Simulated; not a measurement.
**Thickness series of a Ti/LiH/Ti junction**

Aim: the conductance of Ti/LiH/Ti junctions as the barrier thickens. Both electrodes are Ti hcp(0001); the barrier is LiH rock salt(111) (Li and Li faces). In the first transport cell, after relaxation, the nearest pair of electrode and barrier is Ti–Li at 3.16 Å, at a slant, at the lower face and Ti–Li at 3.17 Å, at a slant, at the upper one. All share a net of side 2.93 Å, which strains the lower electrode by +0.0 % and the barrier by +3.3 %, against typed lattice constants near PBE's. The first steps treat the bulk electrodes alone.

Method: PBE DFT, plane waves, PAW files, in the first sound run; inputs show where later runs differ.

Report form: the programs' logs are mostly left out.

### 1. Set-up

Symmetry: P6_3/mmc, No. 194, hexagonal system. The conventional cell has a = 2.930 Å, b = 2.930 Å, c = 4.650 Å, α = 90.00°, β = 90.00°, γ = 120.00°. Ti has 12 Ti at 2.88 to 2.93 Å nearest.

### 2. The strained electrode

The electrode is held to the junction's net and relaxed along the normal; its spacing is used for the ideal lead layers.

input.yaml

```yaml
crystal:
  lattice:
    - [2.93, 0.0, 0.0]
    - [-1.465, 2.5374544331, 0.0]
    - [0.0, 0.0, 4.65]
  atoms:
    - { symbol: Ti, position: [0.0, 0.0, 0.0] }
    - { symbol: Ti, position: [0.3333333333, 0.6666666667, 0.5] }
kpoints:
  mp_grid: { grid: [18, 18, 7] }
scf:
  occupations: { method: fermi_dirac, width: 0.1 }
  max_iter: 150
hamiltonian:
  xc: pbe
relax:
  f_tol: 0.01
  max_steps: 40
  cell: { fix: [a, b, angles] }
```

Started as:

```sh
$ dft run input.yaml --threads 4 --pin off --max-ram 10240MiB --backend cpu --events-out ev --progress --plain --runs-dir out
```

The job ended after 3.7 s (4 threads of Arm Neoverse V2, shared host; peak memory 0.39 GiB).

The steps of the relaxation:

| step | energy less that of the first step (eV) | largest force component (eV/Å) | pressure (GPa) | volume (Å³) |
| --- | --- | --- | --- | --- |
| 1 | 0.0000 | 0.0000 | 0.84 | 34.57 |
| 2 | -0.0002 | 0.0000 | 0.27 | 34.75 |
| 3 | -0.0003 | 0.0000 | 0.43 | 34.70 |
| 4* | -0.0003 | 0.0000 | 0.43 | 34.70 |

Relaxation steps marked * repeat the geometry before them on a plane-wave basis chosen anew for their cell, so energy and pressure can jump there.

The run keeps the 24 symmetry operations that it works with, so distortions that break them were not tested.

| conventional cell, symmetrised | before | after | change |
| --- | --- | --- | --- |
| a (Å) | 2.930 | 2.930 | +0.0 % |
| b (Å) | 2.930 | 2.930 | +0.0 % |
| c (Å) | 4.650 | 4.667 | +0.4 % |
| volume (Å³/atom) | 17.29 | 17.35 | +0.4 % |

Final coordinates:

```xyz
2
Lattice="2.9300 0.0000 0.0000 -1.4650 2.5375 0.0000 0.0000 0.0000 4.6669" Properties=species:S:1:pos:R:3 pbc="T T T"
Ti    0.0000    0.0000    0.0000
Ti    0.0000    1.6916    2.3334
```

This step gave:

```yaml
free_energy: -4999.3692 eV
fermi_energy: 13.38 eV
pressure: 0.4257 GPa
```

The cell grew by 0.4 % in volume.

### 3. Relaxing the interfaces

System of this step: Ti/LiH/Ti. The cell holds 17 atoms: 8 Ti, 5 Li and 4 H. Its edges and angles: a = 2.930 Å, b = 2.930 Å, c = 43.779 Å, α = 90.0°, β = 90.0°, γ = 120.0°. Vacuum lies along c.

The starting distances are typed guesses, too rough for a quantity that is exponential in distance. A short slab in vacuum serves: only the barrier and the layers next to it are taken over, and later cells can add or drop layers in the barrier's middle. The dipole correction removes the field that unlike faces would set up across the vacuum.

input.yaml

```yaml
crystal:
  lattice:
    - [2.93, 0.0, 0.0]
    - [-1.465, 2.5374544331, 0.0]
    - [0.0, 0.0, 43.7793191546]
  atoms:
    - { symbol: Ti, position: [0.33333333, 0.66666667, 0.1827346828] }
    - { symbol: Ti, position: [0.0, 0.0, 0.23584195] }
    - { symbol: Ti, position: [0.33333333, 0.66666667, 0.2889492172] }
    - { symbol: Ti, position: [0.0, 0.0, 0.3420564844] }
    - { symbol: Li, position: [0.33333333, 0.66666667, 0.3967018062] }
    - { symbol: H, position: [0.66666667, 0.33333333, 0.4225263546] }
    - { symbol: Li, position: [0.0, 0.0, 0.4483509031] }
    - { symbol: H, position: [0.33333333, 0.66666667, 0.4741754515] }
    - { symbol: Li, position: [0.66666667, 0.33333333, 0.5] }
    - { symbol: H, position: [0.0, 0.0, 0.5258245485] }
    - { symbol: Li, position: [0.33333333, 0.66666667, 0.5516490969] }
    - { symbol: H, position: [0.66666667, 0.33333333, 0.5774736454] }
    - { symbol: Li, position: [0.0, 0.0, 0.6032981938] }
    - { symbol: Ti, position: [0.33333333, 0.66666667, 0.6579435156] }
    - { symbol: Ti, position: [0.66666667, 0.33333333, 0.7110507828] }
    - { symbol: Ti, position: [0.33333333, 0.66666667, 0.76415805] }
    - { symbol: Ti, position: [0.66666667, 0.33333333, 0.8172653172] }
kpoints:
  mp_grid: { grid: [12, 12, 1] }
scf:
  occupations: { method: fermi_dirac, width: 0.1 }
  max_iter: 150
hamiltonian:
  xc: pbe
efield:
  axis: 3
  dipole_correction: true
relax:
  f_tol: 0.04
  max_steps: 60
output:
  forces: true
```

It took 51 s on 4 threads; peak memory 1 GiB; 3.3 min of CPU time.

Relaxation path:

| step | energy less that of the first step (eV) | largest force component (eV/Å) |
| --- | --- | --- |
| 1 | 0.0000 | 0.9227 |
| 2 | -0.2048 | 0.5030 |
| 3 | -0.2899 | 0.0744 |
| 4 | -0.2845 | 0.2060 |
| 5 | -0.3013 | 0.0203 |
| 6 | -0.3040 | 0.0160 |

Relaxation step 4 was tried and not accepted.

Forces are held to the 6 operations that the run works with; a distortion that breaks them can't arise in this run.

The atoms that moved most (Å):

| atom | dx | dy | dz | length |
| --- | --- | --- | --- | --- |
| Ti16 | 0.000 | 0.000 | 0.421 | 0.421 |
| Ti2 | 0.000 | 0.000 | -0.419 | 0.419 |
| Ti14 | 0.000 | 0.000 | 0.414 | 0.414 |
| Ti4 | 0.000 | 0.000 | -0.413 | 0.413 |
| Ti3 | 0.000 | 0.000 | -0.316 | 0.316 |
| Ti15 | 0.000 | 0.000 | 0.314 | 0.314 |
| Ti17 | 0.000 | 0.000 | 0.268 | 0.268 |
| Ti1 | 0.000 | 0.000 | -0.267 | 0.267 |

The relaxed structure:

```cif
data_structure
_symmetry_space_group_name_H-M 'P 1'
_symmetry_Int_Tables_number 1
_cell_length_a 2.9300
_cell_length_b 2.9300
_cell_length_c 43.7793
_cell_angle_alpha 90.000
_cell_angle_beta 90.000
_cell_angle_gamma 120.000
_cell_volume 325.49
loop_
_atom_site_label
_atom_site_type_symbol
_atom_site_fract_x
_atom_site_fract_y
_atom_site_fract_z
_atom_site_occupancy
Ti1 Ti 0.33333 0.66667 0.17664 1
Ti2 Ti 0.00000 0.00000 0.22626 1
Ti3 Ti 0.33333 0.66667 0.28173 1
Ti4 Ti 0.00000 0.00000 0.33262 1
Li5 Li 0.33333 0.66667 0.39364 1
H6 H 0.66667 0.33333 0.42056 1
Li7 Li 0.00000 0.00000 0.44720 1
H8 H 0.33333 0.66667 0.47378 1
Li9 Li 0.66667 0.33333 0.49984 1
H10 H 0.00000 0.00000 0.52655 1
Li11 Li 0.33333 0.66667 0.55251 1
H12 H 0.66667 0.33333 0.57980 1
Li13 Li 0.00000 0.00000 0.60606 1
Ti14 Ti 0.33333 0.66667 0.66741 1
Ti15 Ti 0.66667 0.33333 0.71822 1
Ti16 Ti 0.33333 0.66667 0.77377 1
Ti17 Ti 0.66667 0.33333 0.82340 1
```

This step gave:

| Item | Value |
| --- | --- |
| free energy | -21085.2218 eV |
| Fermi energy | 5.120 eV |

The largest force component on a free atom ends at 0.016 eV/Å. At one or more of this run's solves the program warned of density in the dipole ramp over its bound, where dipole, forces and levels can be off.

### 4. Transmission over a wide range of energy

This step: PBE DFT, plane waves, PAW files; ballistic transmission by layer matching between semi-infinite leads.

System of this step: Ti/LiH/Ti. The cell holds 31 atoms: 22 Ti, 5 Li and 4 H. Cell: a = 2.930 Å, b = 2.930 Å, c = 75.111 Å, α = 90.0°, β = 90.0°, γ = 120.0°. Regions: left electrode, 11 atoms (11 Ti); barrier, 9 atoms (5 Li and 4 H); right electrode, 11 atoms (11 Ti). Vacuum lies along c.

The relaxed core is set between ideal electrode layers (this cell holds 9 atomic planes between the electrodes; where that differs from the relaxed slab, whole periods were copied in or cut out without a new relaxation), which the solver continues as semi-infinite leads. A wide energy window on a coarse mesh (18×18) shows where the Fermi level lies against the barrier's bands; the projected density of states shows how far the metals' states reach in.

input.yaml

```yaml
crystal:
  lattice:
    - [2.93, 0.0, 0.0]
    - [-1.465, 2.5374544331, 0.0]
    - [0.0, 0.0, 75.1111697271]
  atoms:
    - { symbol: Ti, position: [0.0, 0.0, 0.0931951935] }
    - { symbol: Ti, position: [0.33333333, 0.66666667, 0.1242617921] }
    - { symbol: Ti, position: [0.0, 0.0, 0.1553283906] }
    - { symbol: Ti, position: [0.33333333, 0.66666667, 0.1863949891] }
    - { symbol: Ti, position: [0.0, 0.0, 0.2174615876] }
    - { symbol: Ti, position: [0.33333333, 0.66666667, 0.2485281862] }
    - { symbol: Ti, position: [0.0, 0.0, 0.2795947847] }
    - { symbol: Ti, position: [0.33333333, 0.66666667, 0.3106613832] }
[... 19 atom lines left out ...]
    - { symbol: Ti, position: [0.66666667, 0.33333333, 0.8136050109] }
    - { symbol: Ti, position: [0.33333333, 0.66666667, 0.8446716094] }
    - { symbol: Ti, position: [0.66666667, 0.33333333, 0.8757382079] }
    - { symbol: Ti, position: [0.33333333, 0.66666667, 0.9068048065] }
kpoints:
  mp_grid: { grid: [12, 12, 1] }
scf:
  occupations: { method: fermi_dirac, width: 0.1 }
  max_iter: 150
hamiltonian:
  xc: pbe
output:
  transmission:
    kmesh: [18, 18]
    e_range: [-2.5, 2.5]
    de: 0.1
    leads: [[4, 6], [25, 27]]
  dos: { projected: true, e_range: [-6, 5], de: 0.05 }
  write_potential: true
  write_density: true
  volumetric_format: npy
  elf: true
```

Wall time 2.9 min (4 threads); peak memory 3.2 GiB; 11 min of CPU time.

This step gave:

```yaml
free_energy: -56080.7041 eV
fermi_energy: 8.873 eV
level_to_which_the_leads_are_filled: 0 eV from the Fermi level
transmission_at_the_fermi_level_a_spin_zone_mean: 2.20e-4
channels_of_the_lower_lead: 0.5926
channels_of_the_upper_lead: 0.5926
potential_step_in_the_lower_lead: 53 meV
potential_step_in_the_upper_lead: 18.1 meV
```

One spin. Transmission, zone mean against energy, zero at the Fermi level:

| energy (eV) | transmission, zone mean |
| --- | --- |
| -2.50 | 4.7e-4 |
| -2.30 | 5.2e-4 |
| -2.00 | 5.8e-4 |
| -1.80 | 4.7e-4 |
| -1.50 | 2.4e-4 |
| -1.30 | 1.2e-4 |
| -1.10 | 0.0544 |
| -0.80 | 5.3e-4 |
| -0.60 | 3.8e-4 |
| -0.40 | 7.5e-5 |
| -0.10 | 7.6e-5 |
| 0.00 | 2.2e-4 |
| 0.10 | 7.6e-4 |
| 0.40 | 4.0e-4 |
| 0.60 | 0.00569 |
| 0.80 | 0.0294 |
| 1.10 | 0.0546 |
| 1.30 | 0.181 |
| 1.40 | 0.271 |
| 1.50 | 0.213 |
| 1.80 | 0.0280 |
| 2.00 | 0.0229 |
| 2.30 | 0.218 |
| 2.50 | 0.0372 |

One spin. The open channels, zone mean by energy, zero at the Fermi level:

| energy (eV) | lower lead | upper lead |
| --- | --- | --- |
| -2.50 | 0.815 | 0.815 |
| -2.30 | 0.769 | 0.769 |
| -2.20 | 0.843 | 0.843 |
| -2.00 | 0.741 | 0.741 |
| -1.80 | 0.657 | 0.657 |
| -1.60 | 0.590 | 0.590 |
| -1.50 | 0.571 | 0.571 |
| -1.30 | 0.694 | 0.694 |
| -1.10 | 0.855 | 0.855 |
| -0.90 | 1.36 | 1.36 |
| -0.80 | 1.47 | 1.47 |
| -0.60 | 1.36 | 1.38 |
| -0.40 | 0.593 | 0.593 |
| -0.30 | 0.481 | 0.519 |
| -0.10 | 0.586 | 0.586 |
| 0.00 | 0.593 | 0.593 |
| 0.10 | 0.833 | 0.833 |
| 0.30 | 1.17 | 1.17 |
| 0.40 | 1.27 | 1.30 |
| 0.60 | 1.35 | 1.35 |
| 0.80 | 1.26 | 1.26 |
| 0.90 | 1.19 | 1.19 |
| 1.10 | 1.06 | 1.06 |
| 1.30 | 1.14 | 1.14 |
| 1.50 | 1.00 | 1.08 |
| 1.60 | 1.11 | 1.11 |
| 1.80 | 1.10 | 1.10 |
| 2.00 | 1.10 | 1.10 |
| 2.20 | 1.13 | 1.13 |
| 2.30 | 1.06 | 1.06 |
| 2.50 | 1.15 | 1.15 |

Transmission over k1 and k2. At 0.0000 eV from the Fermi level; zeros and values more than six decades under the largest are shown at that floor.

log10 of the mean of each cell; the least values stand at a floor. Values, 12 rows by 16 columns:
```
-8.5 -8.5 -8.5 -8.5 -8.5 -8.5 -8.5 -8.5 -8.5 -8.5 -3.0 -2.6 -3.2 -3.1 -2.7 -2.9
-8.5 -8.5 -8.5 -8.5 -8.5 -8.5 -8.5 -8.5 -8.5 -8.5 -3.4 -3.0 -3.1 -3.3 -3.2 -2.7
-4.5 -8.5 -8.5 -8.5 -8.5 -8.5 -4.4 -5.2 -8.5 -8.5 -8.5 -5.0 -4.7 -3.2 -3.1 -3.3
-5.0 -8.5 -8.5 -8.5 -8.5 -5.1 -4.3 -5.2 -5.0 -8.5 -8.5 -8.5 -5.2 -3.5 -2.7 -2.6
-8.5 -8.5 -8.5 -8.5 -4.2 -4.4 -3.8 -3.9 -3.8 -4.2 -4.1 -8.5 -8.5 -8.5 -8.5 -8.5
-8.5 -8.5 -8.5 -8.5 -8.5 -5.1 -3.8 -4.1 -4.5 -4.0 -4.0 -5.2 -8.5 -8.5 -8.5 -8.5
-8.5 -8.5 -8.5 -8.5 -8.5 -8.5 -4.4 -4.0 -4.0 -3.9 -3.9 -4.6 -4.6 -8.5 -8.5 -8.5
-3.6 -2.7 -2.8 -8.5 -8.5 -8.5 -4.4 -5.2 -4.1 -4.2 -4.3 -4.5 -4.6 -8.5 -8.5 -8.5
-3.9 -3.1 -3.2 -3.2 -4.7 -5.4 -8.5 -8.5 -8.5 -4.6 -4.1 -8.5 -8.5 -8.5 -8.5 -8.5
-4.0 -3.1 -3.2 -3.4 -3.1 -3.5 -8.5 -8.5 -8.5 -8.5 -8.5 -8.5 -8.5 -8.5 -8.5 -8.5
-3.6 -2.7 -2.9 -3.1 -3.2 -2.6 -3.1 -8.5 -8.5 -8.5 -8.5 -8.5 -8.5 -8.5 -8.5 -8.5
-8.5 -3.6 -3.1 -3.6 -3.6 -3.1 -3.6 -8.5 -8.5 -8.5 -8.5 -5.0 -4.6 -5.1 -8.5 -8.5
```
Columns: k1 (b1) from -0.5 to 0.444; rows upwards: k2 (b2) from -0.5 to 0.444.

Open channels of the lower lead over k1 and k2. At 0.0000 eV from the Fermi level.

Values, 12 rows by 16 columns, each cell a mean:
```
0.00 0.00 0.00 0.00 0.00 0.00 0.00 0.00 0.00 0.00 0.67 2.00 2.00 2.00 2.00 0.81
0.00 0.00 0.00 0.00 0.00 0.00 0.00 0.00 0.00 0.00 0.22 1.26 2.00 2.00 2.00 2.00
1.78 0.00 0.00 0.00 0.00 0.00 0.52 0.07 0.00 0.00 0.00 0.59 1.70 2.00 2.00 2.00
0.59 0.00 0.00 0.00 0.00 0.44 1.19 0.74 0.59 0.00 0.00 0.00 0.37 0.67 1.70 2.00
0.00 0.00 0.00 0.00 0.74 1.11 1.78 2.00 1.93 1.41 1.11 0.00 0.00 0.00 0.00 0.00
0.00 0.00 0.00 0.00 0.00 0.67 1.78 2.00 2.00 1.93 1.33 0.37 0.00 0.00 0.00 0.00
0.00 0.00 0.00 0.00 0.00 0.00 1.04 1.63 2.00 2.00 1.67 0.85 0.30 0.00 0.00 0.00
0.15 1.33 0.89 0.00 0.00 0.00 0.52 0.37 1.33 1.33 1.22 0.85 0.30 0.00 0.00 0.00
2.00 2.00 2.00 2.00 1.26 0.22 0.00 0.00 0.00 0.30 0.89 0.00 0.00 0.00 0.00 0.00
0.81 2.00 2.00 2.00 2.00 0.67 0.00 0.00 0.00 0.00 0.00 0.00 0.00 0.00 0.00 0.00
0.15 1.48 2.00 2.00 2.00 2.00 0.44 0.00 0.00 0.00 0.00 0.00 0.00 0.00 0.00 0.00
0.00 0.15 0.67 1.26 2.00 1.11 0.15 0.00 0.00 0.00 0.00 0.59 1.33 0.44 0.00 0.00
```
Columns: k1 (b1) from -0.5 to 0.444; rows upwards: k2 (b2) from -0.5 to 0.444.

Projected DOS an atom over height of the atomic layer and energy from the Fermi level. Layers: Ti Ti Ti Ti Ti Ti Ti Ti Ti Ti Ti Li H Li H Li H Li H Li Ti Ti Ti Ti Ti Ti Ti Ti Ti Ti Ti; projections on atoms miss part of the total, and the computed bands can run out at the top of the range; a column is the mean of 2 neighbouring layers, the last of those left over.

Ten even steps from '0' (0.00 states/eV) to '9' (2.58 states/eV), each cell a mean:
```
6333330000433339
5333330000433237
5666520000466665
7666520000466667
4444660001944445
3343310000333432
4555510000455554
4444420000444444
3333410000333332
2333310000233332
1222200000122211
1111100110111111
0111100000111110
0000001001000000
0000001001000000
0000001101000000
0000001111000000
0000001111000000
0000000110000000
0000000000000000
0000000000000000
0000000000000000
```
Columns: height of the atomic layer (Å) from 8.17 to 68.1 (not evenly spaced); rows upwards: energy from the Fermi level (eV) from -6 to 0.1.

ELF in the ca plane at fractional y = 0.667, with atoms of Ti and Li and H within 0.2 Å of it. It is the smooth field of the valence electrons, not physical close to the nuclei.

Ten even steps from '0' (0.20 × 1e-1) to '9' (9.98 × 1e-1), each cell a mean:
```
00120002797312798200155421133211211332123311
00110002797312798200155421234212211332123311
04775101564100466200244212212211112211211221
48999511220131022101332135541243233214552133
69999820000696000001331153253366665245144246
79999820000797000001331153153367665245144246
49999610110141012101332135541243333225552134
04885101563000365200243112211211112211211221
```
Columns run along c (16.0 Å, from fractional 0.47 to 0.69 of the cell), rows up along a (2.9 Å). Atoms in or near the plane, at fractional coordinates: H at (0.48, 0.33), Li at (0.53, 0.33), Ti at (0.60, 0.33), Ti at (0.66, 0.33).

Electrostatic potential energy in the ca plane at fractional y = 0.667, with atoms of Ti and Li and H within 0.2 Å of it. With pseudopotentials it is smooth inside the atoms' cores, unlike the true potential.

Ten even steps from '0' (-29 eV) to '9' (11 eV), each cell a mean:
```
89999889999999999989999998899985578999899997
89999889999999999989999999999985568999999997
99999999999989999999999986678987789987568998
99989999998656899999999841137999999862125899
99428999997303799999999610005899999830003799
99328999997303799999999610005899999830003799
99889999998646899999999741026999999851015899
99999999999989999999999975578987789986568998
```
Columns run along c (16.0 Å, from fractional 0.47 to 0.69 of the cell; values clipped at the 3rd and 97th percentile), rows up along a (2.9 Å). Atoms in or near the plane, at fractional coordinates: H at (0.48, 0.33), Li at (0.53, 0.33), Ti at (0.60, 0.33), Ti at (0.66, 0.33).

Valence density in the ca plane at fractional y = 0.667, with atoms of Ti and Li and H within 0.2 Å of it. It is the smooth field of the valence electrons, not physical close to the nuclei.

Ten steps, logarithmic in the rise over the least value, from '0' (0.05 × 1e0 e/Å³) to '9' (9.31 × 1e0 e/Å³), each cell a mean:
```
44321122222234321000000111000000000111100011
44321122222234321000000111000000000111100011
33221234322223211000000110000111000011000011
22222478742222211001441000001232100000044100
22222699962222111004884000002454210000388500
22222699963222111004884000002454210000388500
22222478742222211001451000001233100000145200
23221234322223211000000010000111000011000001
```
Columns run along c (16.0 Å, from fractional 0.34 to 0.55 of the cell), rows up along a (2.9 Å). Atoms in or near the plane, at fractional coordinates: Ti at (0.37, 0.33), Li at (0.44, 0.33), H at (0.48, 0.33), Li at (0.53, 0.33).

At the Fermi level the transmission is 2.2e-4, as a zone mean for one spin on this coarse mesh. At the Fermi level the layers of this cell's barrier hold from 0.0034 to 0.13 states an eV and atom. In the worse lead the potential repeats within 53 meV, which the program flags as too much for a lead, so G carries that doubt.

[end of part 1 of 3]

[Logs are printed without paths, hosts, clocks, repeated set-up lines and the standing remarks that a program may print on its own settings, such as how far it seeks lower states.]

[Hosts, paths, dates, database ids (printed as entryN), source tags and the programs' standing remarks are cut or masked in the printed files.]
